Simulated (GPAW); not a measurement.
BeTe (honeycomb monolayer), treated twice.

The cell holds 2 atoms: 1 Be and 1 Te. Cell: a = 4.035 Å, b = 4.035 Å, c = 11.400 Å, α = 90.0°, β = 90.0°, γ = 120.0°. Vacuum lies along c.

```xyz
2
Lattice="4.0348 0.0000 0.0000 -2.0174 3.4943 0.0000 0.0000 0.0000 11.4000" Properties=species:S:1:pos:R:3
Be    0.0000    2.3295    5.6711
Te    2.0174    1.1648    5.7287
```

The structure was relaxed with PBE. The runs that relaxed it are not among those shown. Spin-orbit coupling is left out unless a run names it.

The first (GPAW, one-shot HSE06 on PBE, PAW, 9×9×1 mesh, static) moved the gap on the mesh from 3.06 eV to 3.94 eV.

Q: What gap does the second give (GPAW, G0W0 on PBE, PAW, 9×9×1 mesh, 169 bands, screening to 60 eV, full frequency, Hilbert transform)?

4.88 eV, that is +0.94 eV from the first. The hybrid holds a fixed share of exchange, while G0W0 computes the screening of this system.

These stock PAW sets were not made for GW; the filled d or f shell of Te lies in the frozen core, which bears on start and correction.

In the G0W0 run levels were corrected at 2 k points alone, so a gap called «on the mesh» is the least over those, and an edge elsewhere would be missed.

Wall times in the study that this comes from, which may hold more runs than are used here (GPAW, BeTe, 2 atoms, k-mesh 9×9×1, cutoff 600 eV), all on 8 MPI ranks of Arm Neoverse V2, shared host:

| run | level | bands | screening cutoff | frequencies | wall time |
| --- | --- | --- | --- | --- | --- |
| SCF | PBE | – | – | – | 5.5 s |
| states at fixed density | PBE | 374 | – | – | 4.3 min |
| G0W0 | PBE | 169 | 60 eV | full frequency | 2.5 min |
| hybrid levels | HSE06 on PBE | – | – | – | 3.7 s |

Each time is that of one step. Some steps read the files of earlier runs, which need not all be listed here.

[Paths, hosts, dates, memory and timing lines, banners, echoed tables and standing remarks are left out of the program output.]

[Logs are printed without paths, hosts, clocks, repeated set-up lines and the standing remarks that a program may print on its own settings, such as how far it seeks lower states.]

[Runs of the session that timed out or met a known fault of the program may be left out.]

[Hosts, paths, dates, database ids (printed as entryN), source tags and the programs' standing remarks are cut or masked in the printed files.]
